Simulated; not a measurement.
# Ir(100) / 5.0 Å vacuum / Pt(100): current against voltage, part 2 of 2

How does Ir(100) / 5.0 Å vacuum / Pt(100) conduct as the bias rises, and where does the voltage fall?

unnamed code; plane-wave DFT, LDA, PAW files; density and current solved under bias between two reservoirs (Landauer), atoms on ideal sites; PAW set soft_1 (the session's first sound run).

So far. Step 2 (The bias sweep): The biased cycles converged, and the potential of a lead differs from one period to the next by at most 67 meV, more than the few hundredths of an eV wanted.

## (4) The same junction, with changed settings: output.current_voltage.de = 0.02

The run is repeated with changed settings as a check of sensitivity.

This step: plane-wave DFT, LDA, PAW files; density and current solved under bias between two reservoirs (Landauer), atoms on ideal sites; changed: output.current_voltage.de = 0.02; PAW set soft_1.

input.yaml

```yaml
crystal:
  lattice:
    - [2.7148657757, 0.0, 0.0]
    - [0.0, 2.7148657757, 0.0]
    - [0.0, 0.0, 64.542088055]
  atoms:
    - { symbol: Ir, position: [0.0, 0.0, 0.108456361] }
    - { symbol: Ir, position: [0.5, 0.5, 0.1381997433] }
    - { symbol: Ir, position: [0.0, 0.0, 0.1679431256] }
    - { symbol: Ir, position: [0.5, 0.5, 0.1976865079] }
    - { symbol: Ir, position: [0.0, 0.0, 0.2274298902] }
    - { symbol: Ir, position: [0.5, 0.5, 0.2571732725] }
    - { symbol: Ir, position: [0.0, 0.0, 0.2869166548] }
    - { symbol: Ir, position: [0.5, 0.5, 0.3166600371] }
    - { symbol: Ir, position: [0.0, 0.0, 0.3464034194] }
    - { symbol: Ir, position: [0.5, 0.5, 0.3761468017] }
    - { symbol: Ir, position: [0.0, 0.0, 0.4058901841] }
    - { symbol: Ir, position: [0.5, 0.5, 0.4356335664] }
    - { symbol: Ir, position: [0.0, 0.0, 0.4653769487] }
    - { symbol: Pt, position: [0.0, 0.0, 0.5428457779] }
    - { symbol: Pt, position: [0.5, 0.5, 0.5745455835] }
    - { symbol: Pt, position: [0.0, 0.0, 0.606245389] }
    - { symbol: Pt, position: [0.5, 0.5, 0.6379451946] }
    - { symbol: Pt, position: [0.0, 0.0, 0.6696450002] }
    - { symbol: Pt, position: [0.5, 0.5, 0.7013448057] }
    - { symbol: Pt, position: [0.0, 0.0, 0.7330446113] }
    - { symbol: Pt, position: [0.5, 0.5, 0.7647444168] }
    - { symbol: Pt, position: [0.0, 0.0, 0.7964442224] }
    - { symbol: Pt, position: [0.5, 0.5, 0.8281440279] }
    - { symbol: Pt, position: [0.0, 0.0, 0.8598438335] }
    - { symbol: Pt, position: [0.5, 0.5, 0.891543639] }
kpoints:
  mp_grid: { grid: [7, 7, 1] }
hamiltonian:
  xc: lda
  pseudopotentials: { kind: paw, paw: { folder: soft_1 }, xc_functional: pbe }
scf:
  occupations: { method: fermi_dirac, width: 0.1 }
  max_iter: 80
output:
  current_voltage:
    leads: [[5, 7], [18, 20]]
    bias: [0.5, -0.5, 1.0, -1.0]
    kmesh: [16, 16]
    de: 0.02
    electrode_ends: [12, 13]
  write_potential: true
  write_density: true
  volumetric_format: npy
```

Run with:

```console
dft run input.yaml --threads 4 --pin off --max-ram 15360MiB --backend cpu --events-out ev --progress --plain --runs-dir out
```

Numbers of over 12 decimals in the logs are rounded to 6 here.

Output:

```text
[...]
Crystal: 25 atoms, lattice volume = 475.707 Å³
Basis set: ecut = 420 eV, 9475 PW (Γ)
Bands: 263, of which v1, the nominal top of the filled ones, is band 219 counted from 1 (218 counted from 0)
Symmetry: 8 space group operations
[...]
k-points: 10 of 49
[...]
SCF iter   1: F=—  HF=-298611.974691 eV  |F-HF|=—  |Δ(HF+E_count)|=         —  Δρ=1.52e-1  dr2=2.22e4  ethr=3.10e-3  ⟨swp⟩=6.9  Hψ=10272  notcnv=0  defer=55
[...]
SCF iter  13: F=-298589.531811 eV  HF=-298589.531811 eV  |F-HF|=4.92e-8  |Δ(HF+E_count)|=   3.03e-8  Δρ=1.54e-6  dr2=5.15e-8  ethr=2.29e-11  ⟨swp⟩=11.5  Hψ=10175  notcnv=0
SCF 1 converged in 13 iterations: F = -298589.531811 eV  dr2 = 5.15e-8
[...]
bias +0 V, iteration  1: dr2 5.07e-1 eV, mean Fermi level 17.1714 eV
bias +0 V, iteration  2: dr2 1.71e-2 eV, mean Fermi level 17.1722 eV
bias +0 V, iteration  3: dr2 4.65e-3 eV, mean Fermi level 17.1726 eV
bias +0 V, iteration  4: dr2 1.06e-3 eV, mean Fermi level 17.1727 eV
bias +0 V, iteration  5: dr2 1.56e-4 eV, mean Fermi level 17.1727 eV
bias +0 V, iteration  6: dr2 4.01e-5 eV, mean Fermi level 17.1727 eV
bias +0 V, iteration  7: dr2 4.76e-6 eV, mean Fermi level 17.1727 eV
bias +0 V, iteration  8: dr2 1.32e-6 eV, mean Fermi level 17.1727 eV
bias +0 V, iteration  9: dr2 1.60e-7 eV, mean Fermi level 17.1727 eV
bias +0 V, iteration 10: dr2 3.03e-8 eV, mean Fermi level 17.1727 eV
bias +0.5 V, iteration  1: dr2 1.32e3 eV, mean Fermi level 17.2473 eV
bias +0.5 V, iteration  2: dr2 7.15e1 eV, mean Fermi level 17.1990 eV
bias +0.5 V, iteration  3: dr2 1.24e0 eV, mean Fermi level 17.1754 eV
bias +0.5 V, iteration  4: dr2 2.66e-2 eV, mean Fermi level 17.1736 eV
bias +0.5 V, iteration  5: dr2 7.54e-4 eV, mean Fermi level 17.1733 eV
bias +0.5 V, iteration  6: dr2 2.02e-4 eV, mean Fermi level 17.1732 eV
bias +0.5 V, iteration  7: dr2 7.62e-5 eV, mean Fermi level 17.1736 eV
bias +0.5 V, iteration  8: dr2 1.04e-5 eV, mean Fermi level 17.1734 eV
bias +0.5 V, iteration  9: dr2 2.00e-6 eV, mean Fermi level 17.1733 eV
bias +0.5 V, iteration 10: dr2 2.63e-7 eV, mean Fermi level 17.1733 eV
bias +0.5 V, iteration 11: dr2 1.73e-8 eV, mean Fermi level 17.1733 eV
bias -0.5 V, iteration  1: dr2 5.98e-2 eV, mean Fermi level 17.1730 eV
bias -0.5 V, iteration  2: dr2 6.03e-3 eV, mean Fermi level 17.1742 eV
bias -0.5 V, iteration  3: dr2 4.02e-4 eV, mean Fermi level 17.1741 eV
bias -0.5 V, iteration  4: dr2 7.47e-6 eV, mean Fermi level 17.1743 eV
bias -0.5 V, iteration  5: dr2 2.48e-6 eV, mean Fermi level 17.1742 eV
bias -0.5 V, iteration  6: dr2 2.72e-7 eV, mean Fermi level 17.1743 eV
bias -0.5 V, iteration  7: dr2 9.04e-8 eV, mean Fermi level 17.1743 eV
bias +1 V, iteration  1: dr2 2.02e-1 eV, mean Fermi level 17.1728 eV
bias +1 V, iteration  2: dr2 4.74e-2 eV, mean Fermi level 17.1718 eV
bias +1 V, iteration  3: dr2 8.26e-2 eV, mean Fermi level 17.1729 eV
bias +1 V, iteration  4: dr2 5.07e-3 eV, mean Fermi level 17.1731 eV
bias +1 V, iteration  5: dr2 1.14e-3 eV, mean Fermi level 17.1729 eV
bias +1 V, iteration  6: dr2 2.91e-3 eV, mean Fermi level 17.1729 eV
bias +1 V, iteration  7: dr2 1.14e-4 eV, mean Fermi level 17.1728 eV
bias +1 V, iteration  8: dr2 7.35e-6 eV, mean Fermi level 17.1728 eV
bias +1 V, iteration  9: dr2 1.07e-6 eV, mean Fermi level 17.1728 eV
bias +1 V, iteration 10: dr2 1.44e-7 eV, mean Fermi level 17.1728 eV
bias +1 V, iteration 11: dr2 1.05e-8 eV, mean Fermi level 17.1728 eV
bias -1 V, iteration  1: dr2 5.86e-1 eV, mean Fermi level 17.1766 eV
bias -1 V, iteration  2: dr2 1.26e-1 eV, mean Fermi level 17.1779 eV
bias -1 V, iteration  3: dr2 1.43e-2 eV, mean Fermi level 17.1775 eV
bias -1 V, iteration  4: dr2 9.18e-4 eV, mean Fermi level 17.1778 eV
bias -1 V, iteration  5: dr2 7.50e-5 eV, mean Fermi level 17.1777 eV
bias -1 V, iteration  6: dr2 1.08e-5 eV, mean Fermi level 17.1776 eV
bias -1 V, iteration  7: dr2 4.75e-6 eV, mean Fermi level 17.1777 eV
bias -1 V, iteration  8: dr2 6.74e-7 eV, mean Fermi level 17.1777 eV
bias -1 V, iteration  9: dr2 1.95e-7 eV, mean Fermi level 17.1777 eV
bias -1 V, iteration 10: dr2 8.69e-9 eV, mean Fermi level 17.1777 eV
transmission: 189 of 1890 steps passed
transmission: 378 of 1890 steps passed
[...]
transmission: 1890 of 1890 steps passed
[...]
SCF converged after 13 iterations
Free energy (F): -298589.531811 eV
[...]
Internal energy: -298588.495462 eV  (E = F + TS)
E sigma→0 (E₀):  -298589.013637 eV
Entropy (-TS):   -1.036348 eV (-41.454 meV/atom)
Fermi energy:    17.168453 eV
[...]
--- Band table (eV; the first three rows and the last of 10) ---
  k-point 0: bands = [... 215 lower, 16.7693, 16.7759, 16.8043, 16.8043, 16.8724, 16.9374, 17.0828, 17.1225, ... 40 higher]
  k-point 1: bands = [... 215 lower, 16.4022, 16.4156, 16.5049, 16.5404, 16.7477, 16.7496, 16.7652, 16.7923, ... 40 higher]
  k-point 2: bands = [... 215 lower, 16.5418, 16.6052, 16.6916, 16.6979, 16.7467, 16.7856, 16.8031, 16.9560, ... 40 higher]
  k-point 9: bands = [... 215 lower, 18.1510, 18.1519, 18.1594, 18.1676, 18.1871, 18.2223, 18.3070, 18.3992, ... 40 higher]
--- Current–voltage curve ---
[...]
electrodes : end at 30.04 and 35.04 Å
  density    : 285 bands, filled at a thermal energy of 1.000e-1 eV; current at 300 K
[...]
-0.5    -3.1531e-6          -2.2995e-6           -3.1515e-6       3.3425e-9     -0.485          -8.15e-3           65.5   7
[...]
-1    -6.1851e-6          -5.4847e-6           -6.1823e-6       6.5709e-8     -0.970          -1.64e-2           65.6   10
  At 0 V the conductance is 4.9880e-6 S, 6.7675e13 S/m².
```

Wall time 28 min (4 threads of Arm Neoverse V1, shared host); peak memory 3.3 GiB.

Numbers from this step:

```
conductance at 0 V                        : 6.77e13 S/m²
conductance at 0 V per cell               : 0.06438 G₀
I/V at the lowest positive bias, per cell : 0.06787 G₀
```

Cell area 7.370 Å². Table of current through one cell, I by bias:

```
bias (V)  current through one cell, I (μA)
  -1.000                             -6.19
  -0.500                             -3.15
   0.000                                 0
   0.500                              2.63
   1.000                              5.46
```

Curves for up to five of the biases; the window between the two Fermi levels is ±V/2. The transmission per spin, zone mean by energy, zero at the mean Fermi level; read off at these points:

```csv
energy (eV),0 V,0.5 V,-0.5 V,1 V,-1 V
-0.750,-,-,-,0.0597,0.0891
-0.700,-,-,-,0.0639,0.0982
-0.660,-,-,-,0.0941,0.102
-0.650,-,-,-,0.0819,0.102
-0.600,-,-,-,0.0926,0.107
-0.550,-,-,-,0.0743,0.113
-0.500,-,0.101,0.113,0.0856,0.103
-0.460,-,0.0965,0.127,0.106,0.0859
-0.450,-,0.101,0.126,0.0912,0.0929
-0.440,-,0.106,0.125,0.0785,0.100
-0.400,-,0.0894,0.111,0.0815,0.0912
-0.350,-,0.0851,0.107,0.0741,0.102
-0.300,-,0.0761,0.0887,0.0719,0.0916
-0.280,-,0.0900,0.0813,0.0815,0.0968
-0.250,0.0865,0.0813,0.0805,0.0878,0.0970
-0.220,0.0953,0.0738,0.0804,0.0918,0.0940
-0.200,0.0913,0.0704,0.0806,0.0834,0.106
-0.150,0.0907,0.0725,0.0920,0.0699,0.0919
-0.120,0.0997,0.0719,0.0943,0.0713,0.0859
-0.100,0.0870,0.0665,0.0871,0.0707,0.0801
-0.050,0.0749,0.0596,0.0869,0.0700,0.0834
0.000,0.0609,0.0662,0.0796,0.0632,0.0703
0.050,0.0543,0.0726,0.0749,0.0604,0.0786
0.080,0.0609,0.0723,0.0754,0.0641,0.0806
0.100,0.0605,0.0884,0.0811,0.0684,0.0848
0.150,0.0595,0.0677,0.0735,0.0614,0.0826
0.200,0.0559,0.0638,0.0687,0.0579,0.0770
0.250,0.0571,0.0540,0.0638,0.0688,0.0684
0.300,-,0.0561,0.0548,0.0711,0.0605
0.350,-,0.0561,0.0609,0.0708,0.0603
0.400,-,0.0563,0.0546,0.0631,0.0559
0.450,-,0.0573,0.0509,0.0548,0.0545
0.500,-,0.0605,0.0489,0.0545,0.0501
0.550,-,-,-,0.0572,0.0472
0.600,-,-,-,0.0599,0.0516
0.650,-,-,-,0.0575,0.0490
0.700,-,-,-,0.0598,0.0502
0.750,-,-,-,0.0694,0.0499
```

Open channels of the leads at 0 V, zone mean against energy, zero at the Fermi level:

```csv
energy (eV),channels left,channels right
-0.260,1.78,2.28
-0.240,1.88,2.28
-0.220,1.86,2.28
-0.180,1.98,2.34
-0.160,1.98,2.25
-0.140,2.02,2.26
-0.120,2.02,2.22
-0.080,2.14,2.17
-0.060,2.14,2.04
-0.040,2.09,2.09
-0.020,2.06,1.96
0.000,2.06,1.95
0.020,2.09,1.99
0.040,2.08,1.84
0.060,2.12,1.71
0.080,2.12,1.66
0.120,2.06,1.46
0.140,2.03,1.30
0.160,1.97,1.20
0.180,2.02,1.13
0.220,2.16,1.06
0.240,2.12,1.07
0.260,2.11,1.07
```

Table of Hartree potential energy less that at 0 V, planar mean by z:

| z (Å) | 0.5 V (eV) | -0.5 V (eV) | 1 V (eV) | -1 V (eV) |
| --- | --- | --- | --- | --- |
| 2.5 | 0.115 | -0.119 | 0.233 | -0.231 |
| 5.0 | 0.226 | -0.227 | 0.452 | -0.450 |
| 7.5 | 0.250 | -0.248 | 0.499 | -0.494 |
| 10.0 | 0.250 | -0.248 | 0.499 | -0.493 |
| 12.5 | 0.250 | -0.247 | 0.498 | -0.492 |
| 15.0 | 0.248 | -0.245 | 0.495 | -0.488 |
| 17.5 | 0.245 | -0.242 | 0.488 | -0.480 |
| 20.0 | 0.243 | -0.239 | 0.482 | -0.476 |
| 22.5 | 0.239 | -0.240 | 0.471 | -0.480 |
| 25.0 | 0.236 | -0.237 | 0.468 | -0.477 |
| 27.5 | 0.229 | -0.235 | 0.456 | -0.476 |
| 30.0 | 0.230 | -0.236 | 0.461 | -0.479 |
| 32.5 | 0.00824 | -0.00600 | 0.0163 | -0.0327 |
| 35.0 | -0.245 | 0.244 | -0.493 | 0.487 |
| 37.5 | -0.246 | 0.246 | -0.492 | 0.490 |
| 40.0 | -0.244 | 0.246 | -0.488 | 0.492 |
| 42.5 | -0.244 | 0.246 | -0.488 | 0.491 |
| 45.0 | -0.246 | 0.247 | -0.494 | 0.494 |
| 47.5 | -0.247 | 0.249 | -0.495 | 0.500 |
| 50.0 | -0.248 | 0.250 | -0.496 | 0.501 |
| 52.5 | -0.248 | 0.251 | -0.498 | 0.503 |
| 55.0 | -0.249 | 0.252 | -0.499 | 0.505 |
| 57.5 | -0.249 | 0.252 | -0.500 | 0.505 |
| 60.0 | -0.210 | 0.205 | -0.409 | 0.413 |
| 62.5 | -0.0966 | 0.0909 | -0.183 | 0.186 |

The conductance at 0 V is unchanged within 0.05 %.

## (5) What came out

```yaml
conductance_at_0_v: 6.8e13 S/m²
current_density_at_minus_1_v: -8.40e13 A/m²
current_density_at_minus_0p5_v: -4.28e13 A/m²
current_density_at_0p5_v: 3.57e13 A/m²
current_density_at_1_v: 7.41e13 A/m²
voltage_drop_at_1_v: 0.966 V
```

The junction passes 7.4e13 A/m² at 1 V and has a conductance of 6.8e13 S/m² at 0 V. With 0.064 G0 per surface cell the junction lies between tunnelling and contact. 96.6 % of the bias falls between the cuts in the two leads at 1 V, the rest at the reservoirs. From 0.5 to 1 V in size, I/V changes by a factor of 1.0 on the positive branch (near linear) and 0.98 on the negative one (near linear). At ±1 V the two directions differ by 13 % (4.9 % on the half mesh), too little to show a rectification. The leads' potential fails to repeat by up to 67 meV, more than the few hundredths of an eV wanted. On every other k-point the current differs by up to 27 % (at -0.5 V), so the mesh isn't converged. Spin-orbit coupling is left out, which matters for Ir and Pt. Pt(100) is compressed by 2.1 % in plane to fit Ir(100), at its own atomic volume.

[Logs are printed without paths, hosts, clocks, repeated set-up lines and the standing remarks that a program may print on its own settings, such as how far it seeks lower states.]

[Hosts, paths, dates, database ids (printed as entryN), source tags and the programs' standing remarks are cut or masked in the printed files.]
